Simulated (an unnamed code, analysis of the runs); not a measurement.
# Scatterers in a linear Cu chain, part 3 of 6

Which defect blocks the current most, and in which spin?

unnamed code; DFT PBEsol, plane waves, PAW; relaxation of a chain's period (the session's first sound run).

So far, absolute moment (μB): step 4 (relaxing the junction, 15 atoms, spin collinear) 1.42.

### Step 5. The open system, 15 atoms, spin collinear

This step: DFT PBEsol, plane waves, PAW; transmission of a junction in a chain (unnamed code).

The cell is now read as a scatterer between two semi-infinite leads, named by two sites one period apart. The scattering states in its self-consistent potential are matched to the leads' states at each energy. One point across is taken, as for a wire in vacuum.

The input, input.yaml:

```yaml
crystal:
  lattice:
    - [7.5, 0.0, 0.0]
    - [0.0, 7.5, 0.0]
    - [0.0, 0.0, 31.925599029]
  atoms:
    - { symbol: Cu, position: [0.5, 0.5, 0.0] }
    - { symbol: Cu, position: [0.5, 0.5, 0.070642127] }
    - { symbol: Cu, position: [0.5, 0.5, 0.141284255] }
    - { symbol: Cu, position: [0.5, 0.5, 0.211926382] }
    - { symbol: Cu, position: [0.54960999, 0.5, 0.2862240294] }
    - { symbol: Cu, position: [0.4415297894, 0.5, 0.3569551022] }
    - { symbol: Cu, position: [0.5237371422, 0.5, 0.4277573646], spin: 0.23 }
    - { symbol: Cu, position: [0.4802849071, 0.5, 0.5718604572], spin: 0.23 }
    - { symbol: Cu, position: [0.5612984203, 0.5, 0.6427569405] }
    - { symbol: Cu, position: [0.4537486099, 0.5, 0.7135977054] }
    - { symbol: Cu, position: [0.5, 0.5, 0.788073618] }
    - { symbol: Cu, position: [0.5, 0.5, 0.858715745] }
    - { symbol: Cu, position: [0.5, 0.5, 0.929357873] }
    - { symbol: O, position: [0.5639300572, 0.5, 0.484917899], spin: 0.41 }
    - { symbol: O, position: [0.4403895736, 0.5, 0.5146903769], spin: 0.41 }
magnetization:
  spin_polarized: true
kpoints:
  mp_grid: { grid: [1, 1, 4] }
scf:
  occupations: { method: fermi_dirac, width: 0.05 }
hamiltonian:
  xc: pbesol
output:
  transmission:
    e_range: [-2, 2]
    de: 0.035
    kmesh: [1, 1]
    reduced_basis: true
    leads: [[12, 0]]
  dos: { projected: true, e_range: [-4, 3] }
  write_potential: true
  write_density: true
  volumetric_format: npy
  elf: true
```

Command:

```
dft run input.yaml --threads 4 --pin off --max-ram 8192MiB --backend cpu --events-out ev --progress --plain --runs-dir out
```

Numbers of over 12 decimals in the logs are rounded to 6 here.

Output:

```text
[...]
Crystal: 15 atoms, lattice volume = 1795.815 Å³
Basis set: ecut = 420 eV, 35195 PW (Γ)
Bands: 157, of which v1, the nominal top of the filled ones, is band 130 counted from 1 (129 counted from 0)
Symmetry: 2 space group operations
[...]
k-points: 3 of 4 (time reversal used)
[...]
Starting moments: Σ|m| = 1.28 μB on 4 of 15 sites
[...]
SCF iter   1: F=—  HF=-86747.256878 eV  |F-HF|=—  |Δ(HF+E_count)|=         —  Δρ=3.39e-2 (↑3.04e-2 ↓3.39e-2)  dr2=5.37e1  dr2_m=2.84e-1  M=0.741 μB ∫|m|=0.884 μB  β_m=0.30  ethr=3.10e-3  ⟨swp⟩=7.3  Hψ=4156  notcnv=0  defer=21
[...]
SCF iter  30: F=-86740.969370 eV  HF=-86740.969370 eV  |F-HF|=2.38e-8  |Δ(HF+E_count)|=   8.23e-8  Δρ=8.75e-7 (↑8.75e-7 ↓8.71e-7)  dr2=4.10e-8  dr2_m=1.80e-9  M=1.211 μB ∫|m|=1.441 μB  ethr=2.08e-11  ⟨swp⟩=3.0  Hψ=2200  notcnv=0
SCF 1 converged in 30 iterations: F = -86740.969370 eV  dr2 = 4.10e-8
[...]
transmission: 80 of 480 steps passed
transmission: 120 of 480 steps passed
[...]
transmission: 480 of 480 steps passed
WARN: The output density's exchange-correlation potential varies sharply where the density is thin. Do not read a vacuum level from v_tot or v_xc, or from such a field of the output density. On a cell that repeats whose density bears no net charge and no dipole along the vacuum's axis use v_es (v_loc + v_h of the components); under efield.dipole_correction with no amplitude use v_es + v_field, which holds any externa [...]
SCF converged after 30 iterations
Magnetization: 1.2109 μB (130.1054 up, 128.8946 down)
Absolute magnetization: 1.4448 μB (∫|ρ↑−ρ↓|, with the PAW one-centre terms)
[...]
Per-site moments (μB) at R_I (Å): [(-0.00297297, 0.930308), (-0.00180182, 0.930308), (-0.00697442, 0.930308), (0.000921134, 0.930308), (0.00249625, 0.989676), (0.029439, 0.966480), (0.156066, 0.762966), (0.156422, 0.762940), (0.029770, 0.966713), (0.00233483, 0.990484), (0.00119787, 0.930308), (-0.00681712, 0.930308), (-0.0018207, 0.930308), (0.273147, 0.547548), (0.273232, 0.547548)]
Free energy (F): -86740.969370 eV
[...]
Internal energy: -86740.818972 eV  (E = F + TS)
E sigma→0 (E₀):  -86740.894171 eV
Entropy (-TS):   -0.150398 eV (-10.027 meV/atom)
Fermi energy:    -3.315108 eV
[...]
--- Band table (eV; the first three rows and the last of 6) ---
  k-point 0 ↑: bands = [... 126 lower, -3.5495, -3.4737, -3.4361, -3.4206, -3.2341, -2.8123, -2.0171, -1.2926, ... 23 higher]
  k-point 1 ↑: bands = [... 126 lower, -3.5408, -3.4743, -3.4363, -3.4215, -3.2825, -2.7696, -2.0528, -1.2517, ... 23 higher]
  k-point 2 ↑: bands = [... 126 lower, -3.5169, -3.4763, -3.4370, -3.4224, -3.3355, -2.7292, -2.0888, -1.2088, ... 23 higher]
  k-point 2 ↓: bands = [... 126 lower, -3.4392, -3.4234, -3.3944, -3.3220, -2.9353, -2.6686, -2.0745, -1.1771, ... 23 higher]
--- Transmission ---
  basis      : 497 plane waves across, 40 finite elements along
  points     : 1, standing for a mesh of 1 x 1
[...]
crystal 0  : Cu1, at the sites [12, 0], period 2.2553 Å, over 15.79 Å; its Hamiltonian steps by up to 20.6 meV
[...]
filled         : 53.2 meV over the level at which it is neutral
    channels       : 1.000000e0 up, 1.000000e0 down
[...]
junction   : crystal 0 to crystal 0, 0.43 to 30.10 Å
    transmission   : 1.770761e-1 up, 7.967353e-1 down
    error estimate : 7.786826e-6 up, 6.353538e-5 down from the reduction of the transverse basis, at the most 1.262728e-2 at -0.810000 eV
    conductance    : 6.5983e13 S/m² at 300 K (6.6913e13 on every other energy)
    error estimate : 1.4 % from the energy spacing and 0.0 % from band edges of the leads and from resonances (wavevectors taken as independent; lower de), 0.0 % from the reduction of the transverse basis, 10.6 % from the steps of its leads' Hamiltonians or their offsets (lay more layers), 12.6 % from the distance to neutral
    resistance     : 4.7164e-3 Ω µm² beyond half of each lead's own
```

The job ended after 2.1 min (4 threads of Intel Xeon Platinum 8488C (Sapphire Rapids), shared host; peak memory 4.9 GiB).

Numbers from this step:

```yaml
energy_at_zero_smearing: -86740.8942 eV
total_moment: 1.211 μB
absolute_moment: 1.445 μB
transmission_at_the_energy_nearest_the_fermi_level_spin_up: 0.1771
transmission_at_the_energy_nearest_the_fermi_level_spin_down: 0.7967
channels_at_the_energy_nearest_the_fermi_level_spin_up: 1
channels_at_the_energy_nearest_the_fermi_level_spin_down: 1
step_of_the_lead_s_hamiltonian: 20.6 meV
conductance_of_the_junction: 0.4790 G₀
```

Table of transmission by energy, zero at the Fermi level:

```csv
energy (eV),spin up,spin down
-2.000,0.343,0.365
-1.895,0.426,0.363
-1.790,0.646,0.504
-1.720,0.882,0.628
-1.685,0.322,0.695
-1.615,0.448,0.958
-1.510,0.291,0.412
-1.405,0.229,0.294
-1.300,1.37,1.31
-1.195,1.92,1.40
-1.160,1.84,1.64
-1.090,1.32,1.52
-0.985,1.10,0.781
-0.915,1.32,0.641
-0.845,1.89,1.21
-0.810,1.67,1.50
-0.775,1.08,1.71
-0.705,0.511,0.333
-0.600,1.78,1.58
-0.530,1.78,0.641
-0.495,1.01,0.390
-0.460,1.88,1.17
-0.390,1.21,0.781
-0.285,0.404,0.995
-0.215,0.305,1.01
-0.110,0.241,0.909
-0.005,0.177,0.797
0.100,0.124,0.583
0.205,0.0908,0.401
0.310,0.0694,0.275
0.415,0.0550,0.193
0.485,0.0478,0.155
0.590,0.0396,0.115
0.695,0.0336,0.0885
0.800,0.0292,0.0703
0.905,0.0259,0.0575
1.010,0.0234,0.0485
1.115,0.0216,0.0420
1.185,0.0207,0.0387
1.290,0.0198,0.0350
1.395,0.0193,0.0325
1.500,0.0193,0.0309
1.605,0.0198,0.0301
1.710,0.0207,0.0301
1.815,0.0223,0.0308
1.885,0.0237,0.0318
```

The open channels of the lead by energy, zero at the Fermi level:

```csv
energy (eV),spin up,spin down
-2.00,1,1
-1.90,1,1
-1.79,3,3
-1.69,3,3
-1.58,3,3
-1.48,3,3
-1.37,3,3
-1.23,3,3
-1.12,4,4
-1.02,4,4
-0.92,6,6
-0.81,6,4
-0.70,6,6
-0.60,6,6
-0.49,4,4
-0.39,4,4
-0.28,4,4
-0.18,4,4
-0.07,1,1
-0.01,1,1
0.07,1,1
0.17,1,1
0.28,1,1
0.38,1,1
0.48,1,1
0.59,1,1
0.69,1,1
0.80,1,1
0.91,1,1
1.01,1,1
1.11,1,1
1.22,1,1
1.36,1,1
1.47,1,1
1.57,1,1
1.68,1,1
1.78,1,1
1.89,1,1
1.99,1,1
```

Projected DOS an atom over height of the atomic layer and energy from the Fermi level. Layers: Cu Cu Cu Cu Cu Cu Cu O O Cu Cu Cu Cu Cu Cu (hydrogen named only where alone); broadened by a Gaussian of 0.15 eV, since few k-points sample the long cell.

Ten even steps from '0' (0.0 states/eV) to '9' (11.8 states/eV), each cell a mean:
```
000000000000000
000000000000000
000000000000000
000000000000000
000000000000000
100000000000000
223321000012332
454774100147745
787899100199878
768558200285586
333334600643333
212223900922221
223111500511132
222001200210022
000000100100000
000001100110000
000000100100000
000000000000000
000000000000000
000000000000000
000000000000000
000000000000000
```
Columns: height of the atomic layer (Å) from 0 to 29.7 (not evenly spaced); rows upwards: energy from the Fermi level (eV) from -3.98 to 1.47.

Spin density in the ca plane at fractional y = 0.500, with atoms of Cu and O within 0.2 Å of it.

Ten even steps from '0' (-0.01 e/Å³) to '9' (0.47 e/Å³), each cell a mean:
```
00000000000000000000000000000000000000000000
00000000000000000000000000000000000000000000
00000000000000000000000000000000000000000000
00000000000000000000000000000000000000000000
00000000000000000000000000000000000000000000
00000000000000000000000000000000000000000000
00000000000000000000000000000000000000000000
00000000000000000000000014100000000000000000
00000000000000000003410166100000000000110000
00000000000000000018920131011002630000000000
00000000000001100001000000164003940000000000
00000000000001000000000000261000000000000000
00000000000000000000000000110000000000000000
00000000000000000000000000000000000000000000
00000000000000000000000000000000000000000000
00000000000000000000000000000000000000000000
00000000000000000000000000000000000000000000
00000000000000000000000000000000000000000000
00000000000000000000000000000000000000000000
00000000000000000000000000000000000000000000
```
Columns run along c (16.0 Å, from fractional 0.21 to 0.71 of the cell), rows up along a (7.5 Å). Atoms in or near the plane, at fractional coordinates: Cu at (0.21, 0.50), Cu at (0.29, 0.55), Cu at (0.36, 0.44), Cu at (0.43, 0.52), Cu at (0.57, 0.48), Cu at (0.64, 0.56), O at (0.48, 0.56), O at (0.51, 0.44).

Electrostatic potential energy in the ca plane at fractional y = 0.500, with atoms of Cu and O within 0.2 Å of it. With pseudopotentials it is smooth inside the atoms' cores, unlike the true potential.

Ten even steps from '0' (-55 eV) to '9' (2 eV), each cell a mean:
```
99999999999999999999999999999999999999999999
99999999999999999999999999999999999999999999
99999999999999999999999999999999999999999999
99999999999999999999999999999999999999999999
99999999999999999999999999999999999999999999
99999999999999999999999999999999999999889999
99999976689999999998889978999999999986557999
76799731158999999963368622699998889972004899
11378600038987789730026400389984247860003787
00058610038841258710016621235850004872004873
00168853478710027841148986101650004887558861
43589998899710027986689998201673126999999972
88899999999852368999999999756887678999999986
99999999999987889999999999999999999999999999
99999999999999999999999999999999999999999999
99999999999999999999999999999999999999999999
99999999999999999999999999999999999999999999
99999999999999999999999999999999999999999999
99999999999999999999999999999999999999999999
99999999999999999999999999999999999999999999
```
Columns run along c (16.0 Å, from fractional 0.21 to 0.71 of the cell; values clipped at the 3rd and 97th percentile), rows up along a (7.5 Å). Atoms in or near the plane, at fractional coordinates: Cu at (0.21, 0.50), Cu at (0.29, 0.55), Cu at (0.36, 0.44), Cu at (0.43, 0.52), Cu at (0.57, 0.48), Cu at (0.64, 0.56), O at (0.48, 0.56), O at (0.51, 0.44).

ELF in the ca plane at fractional y = 0.500, with atoms of Cu and O within 0.2 Å of it. It is the smooth field of the valence electrons, not physical close to the nuclei.

Ten even steps from '0' (0.00) to '9' (0.88), each cell a mean:
```
00000000000000000000000000000000000000000000
00000000000000000000000000000000000000000000
00000000000000000000000000000000000011111000
11111111110000000010000001100000001111211100
11111111111111111111100023310001111111221110
22222111111112222211100257720001222211221111
22222112211222333212211589940012223211221112
22222124321232233122212789930012222213542122
34222249721222223126623864743212322224972122
79522237522223323238932886778614852223642222
57322222222238732224421555647715962232222213
22212222222137722222211115877612431232223212
22122222221123211332211006998411221233223211
22222222211112211222210005886201122222222111
22111111111112211222100003552000111111111111
11110000000112211111000000210000011100000011
00000000000011111000000000000000000000000000
00000000000001100000000000000000000000000000
00000000000000000000000000000000000000000000
00000000000000000000000000000000000000000000
```
Columns run along c (16.0 Å, from fractional 0.21 to 0.71 of the cell), rows up along a (7.5 Å). Atoms in or near the plane, at fractional coordinates: Cu at (0.21, 0.50), Cu at (0.29, 0.55), Cu at (0.36, 0.44), Cu at (0.43, 0.52), Cu at (0.57, 0.48), Cu at (0.64, 0.56), O at (0.48, 0.56), O at (0.51, 0.44).

By hand: the program gives 6.5983 × 10^13 S/m² over the cell's cross-section of 56.25 Å² = 5.625 × 10^-19 m², so one cell conducts 3.712 × 10^-5 S. Divided by G0 = 2e²/h = 7.748 × 10^-5 S this is 0.479 G0, a resistance of 26.9 kΩ.

The conductance is 0.479 G₀, with 1 spin-up and 1 spin-down channels open in the lead. The lead's Hamiltonian steps by 20.6 meV, which the program lets pass, though it counts in the error estimate. The largest term of the program's error estimate is 13 %.

### Step 6. Landauer integrals, 15 atoms

This step: Landauer integrals over the computed T(E), interpolated linearly between its energies (analysis of the runs above).

Conductance and thermopower are moments of T(E) over the thermal window; sliding the window along E stands for a gate that leaves T(E) rigid.

This step gave:

```yaml
conductance_at_300_k_interpolated_from_t_e: 0.4790 G₀
thermopower_at_300_k: 18.21 μV/K
lorenz_number_over_l0: 0.9660
spin_polarisation_of_the_transmission: -63.76 %
```

T(E) held rigid; rough near sharp steps of T(E). The conductance at 300 K by shift of the leads' level:

```csv
shift of the leads' level (eV),conductance at 300 K (G₀)
-1.65,0.591
-1.55,0.479
-1.45,0.302
-1.40,0.327
-1.30,0.946
-1.20,1.49
-1.10,1.45
-1.05,1.23
-0.95,1.01
-0.85,1.35
-0.75,1.09
-0.65,1.20
-0.60,1.39
-0.50,1.13
-0.40,1.06
-0.30,0.732
-0.20,0.637
-0.15,0.595
-0.05,0.535
0.05,0.417
0.15,0.302
0.20,0.254
0.30,0.181
0.40,0.132
0.50,0.0986
0.60,0.0764
0.65,0.0680
0.75,0.0551
0.85,0.0459
0.95,0.0392
1.05,0.0343
1.10,0.0324
1.20,0.0294
1.30,0.0273
1.40,0.0259
1.45,0.0255
1.55,0.0250
1.65,0.0251
```

T(E) held rigid; rough near sharp steps of T(E). Table of thermopower at 300 K by shift of the leads' level:

```csv
shift of the leads' level (eV),thermopower at 300 K (μV/K)
-1.65,9.36
-1.55,18.1
-1.45,13.3
-1.40,-54.2
-1.30,-48.4
-1.20,-19.2
-1.10,18.4
-1.05,23.5
-0.95,-5.13
-0.85,-14.2
-0.75,32.6
-0.65,-31.5
-0.60,-0.911
-0.50,2.79
-0.40,25.6
-0.30,16.1
-0.20,10.0
-0.15,8.54
-0.05,12.7
0.05,21.5
0.15,24.8
0.20,25.2
0.30,24.4
0.40,22.4
0.50,20.0
0.60,17.7
0.65,16.6
0.75,14.5
0.85,12.5
0.95,10.6
1.05,8.86
1.10,7.99
1.20,6.30
1.30,4.64
1.40,3.00
1.45,2.17
1.55,0.513
1.65,-1.18
```

The two levels move by half the bias each and T(E) is held rigid. The current from the zero-bias T(E) by bias:

```csv
bias (V),current from the zero-bias T(E) (μA)
0.000,0
0.100,3.70
0.200,7.35
0.300,10.9
0.400,14.3
0.500,17.8
0.600,21.3
0.700,24.9
0.800,29.2
0.900,34.1
1.000,39.0
1.100,43.9
1.200,49.3
1.300,54.7
1.400,59.0
1.500,63.0
1.600,68.1
1.700,73.6
1.800,78.6
1.900,82.8
2.000,86.9
```

By hand, Mott's formula: S = −(π²k²T/3e) d ln T/dE, and π²k²T/3e = 7.33 μV/K × eV at 300 K. The computed T is 1.16 at -0.075 eV and 0.792 at +0.065 eV (both spins added), so d ln T/dE ≈ -2.73 per eV and S ≈ 20.0 μV/K, against 18.2 from the integrals.

The thermopower is 18.2 μV/K. The Lorenz ratio is 0.97, where the Wiedemann-Franz law gives 1. Moving the level by up to 0.1 eV either way gives 7.1 to 24 μV/K.

(Part 3 of 6 ends here.)

[Logs are printed without paths, hosts, clocks, repeated set-up lines and the standing remarks that a program may print on its own settings, such as how far it seeks lower states.]

[Hosts, paths, dates, database ids (printed as entryN), source tags and the programs' standing remarks are cut or masked in the printed files.]
